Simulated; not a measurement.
Entries from a set of simulations; values are calculated unless marked as measured.

```
ScV, from a guessed structure to a relaxed one
1.0
     3.39500    0.00000    0.00000
     0.00000    3.39500    0.00000
     0.00000    0.00000    3.39500
V Sc
1 1
Direct
  0.00000 0.00000 0.00000
  0.50000 0.50000 0.50000
# method: DFT, PBE, plane-wave PAW, files of the set soft_1, scalar-relativistic, ferromagnetic start, cell and ions relaxed at zero pressure; PAW set soft_1
# program: unnamed code
# settings: cutoff 420 eV, 8×8×8 k-mesh, Fermi-Dirac occupations, smearing width 0.05 eV, collinear spin, PAW set soft 1, starting moments 2 0 μB
# cost: 1 run, 7.1 s in all on 4 threads of Arm Neoverse V1, shared host (the runs of this entry)
# notes: The run is spin-polarised, with a total moment of 3.41 μB a cell (absolute 3.42).
# space group, relaxed: Pm-3m
# conventional cell: a = 3.395, b = 3.395, c = 3.395 Å; α = 90.0°, β = 90.0°, γ = 90.0°
# volume per atom: 19.57 Å³ (guess 16.96)
# total moment: 3.41 μB in the cell of 2 atoms
```

[Logs are printed without paths, hosts, clocks, repeated set-up lines and the standing remarks that a program may print on its own settings, such as how far it seeks lower states.]

[Hosts, paths, dates, database ids (printed as entryN), source tags and the programs' standing remarks are cut or masked in the printed files.]
